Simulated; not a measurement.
# Does disorder add resistance in series? Rh(111) layers with 75 % Al

Two lengths of the disordered region are known. What area resistance does the third give?

**Method.** Plane waves with PAW datasets at their recommended cutoffs (420 eV for most), Fermi-Dirac smearing; ballistic transmission by layer matching. The area resistance is RA = A (h/2e²)(1/T − 1/N), with T the zone-mean transmission per spin and N the lead's channels, both averaged over a few energies near the Fermi level; for magnets each spin is taken apart, with h/e², and the two conduct in parallel. Lateral cell 2x2, PBE, a fresh random draw for each length.

Results; the value marked ? is to be predicted:

```
length (Å)  channels N  RA (fΩ m²)
      8.78       7.033        2.02
      17.6       6.960        2.35
      26.3       6.960           ?
```

**Estimate by hand.**

Ohm's law makes RA linear in the length: the slope is (2.35 − 2.02)/(17.6 − 8.78) = 0.0376 fΩ m² per Å, or 38 µΩ cm. Then 2.35 + 0.0376 × 8.78. Predicted: 2.68 fΩ m².

Check against the run:

2.42 fΩ m², so the prediction is 11 % too high. The three lengths together give 23 µΩ cm. The two increments are 0.33 and 0.070 fΩ m²; with one draw for each length, their difference can't be told from scatter.

Caveats: The scatterers repeat sideways with the small cell. The slope is a raw one; a model of isotropic scattering puts it 1.02 times the bulk value over these lengths. Atoms sit unrelaxed on the host's lattice, and the pair may not mix at random in practice.

Wall times in the study that this comes from, which may hold more runs than are used here (SCF and transmission, PBE, k-mesh 5×5×1, cutoff 420 eV), all on 4 threads of Arm Neoverse V1, shared host:

| formula | atoms | wall time |
| --- | --- | --- |
| Al3Rh7 | 40 | 6.8 min |
| Al3Rh4 | 56 | 11 min |
| AlRh | 72 | 16 min |

[Logs are printed without paths, hosts, clocks, repeated set-up lines and the standing remarks that a program may print on its own settings, such as how far it seeks lower states.]
